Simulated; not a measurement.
## H-type WS2 bilayer (3R stacking): gap against applied field, fitted and tested on a withheld row

System: H-type WS2 bilayer (3R stacking), 4 S and 2 W in the cell. Cell as run: a = 3.018, b = 3.018, c = 26.742 Å, angles 90.0, 90.0, 120.0°, 6 atoms. From the study “H-type WS2 bilayer (3R stacking) in a perpendicular field”.

Method: plane-wave DFT, RPBE-D3(BJ), built-in PAW; response to a field along the normal, atoms held. Semilocal functionals give gaps that are too small, and excitons are not included. The field series itself is without spin-orbit coupling. RPBE with D3(BJ) overbinds, and the relaxed cell is some per cent too small.

The smaller of the gaps on the path and on the k-mesh, counted as 0 under 0.03 eV.

Results; the value marked ? is withheld:

```
applied field (V/Å)  gap (eV)
               -0.2    0.7501
               -0.1         ?
                  0    0.7759
                0.1    0.7848
                0.2    0.7918
               0.35    0.7985
```

Q: What gap should the row at applied field = -0.1 V/Å hold? Fit a suitable law to the other rows.

**Law.** A field shifts band edges to first order where they sit on different layers and to second order through mixing, so the gap is fitted as a parabola in the field. In symbols, E_g = c0 + c1 F + c2 F², with gap in eV.

**Fit.** Least squares on 5 rows gives c0 = 0.775595, c1 = 0.104546 and c2 = -0.112562.

```
applied field (V/Å)  computed      fit  computed − fit
               -0.2    0.7501  0.75018        -0.00008
                  0    0.7759  0.77560         0.00030
                0.1    0.7848  0.78492        -0.00012
                0.2    0.7918  0.79200        -0.00020
               0.35    0.7985  0.79840         0.00010
```

The linear term is 0.105 eV per V/Å and the quadratic one -0.113 eV per (V/Å)².

**Prediction.** At applied field = -0.1 V/Å the law predicts 0.76401 eV. The computed value is 0.7645 eV, 0.00049 above the prediction (0.1 % of it). The row lies between fitted rows, so this is an interpolation. The miss is 2.7 times the rms residual of the fit, 0.00018.

Wall times in the study that this comes from, which may hold more runs than are used here (RPBE-D3(BJ), WS2, 6 atoms, k-mesh 18×18×1, cutoff 420 eV), all on 4 threads of Arm Neoverse V1, shared host:

| run | runs | wall time |
| --- | --- | --- |
| SCF, bands and DOS | 2 | 27 to 29 s each |
| SCF and bands | 4 | 16 s each |

[Logs are printed without paths, hosts, clocks, repeated set-up lines and the standing remarks that a program may print on its own settings, such as how far it seeks lower states.]

[Hosts, paths, dates, database ids (printed as entryN), source tags and the programs' standing remarks are cut or masked in the printed files.]

[Maps of the electrostatic potential energy from the program leave out the sawtooth potential of an applied field or a dipole correction, so their vacuum need not be flat; planar profiles and work functions include it.]
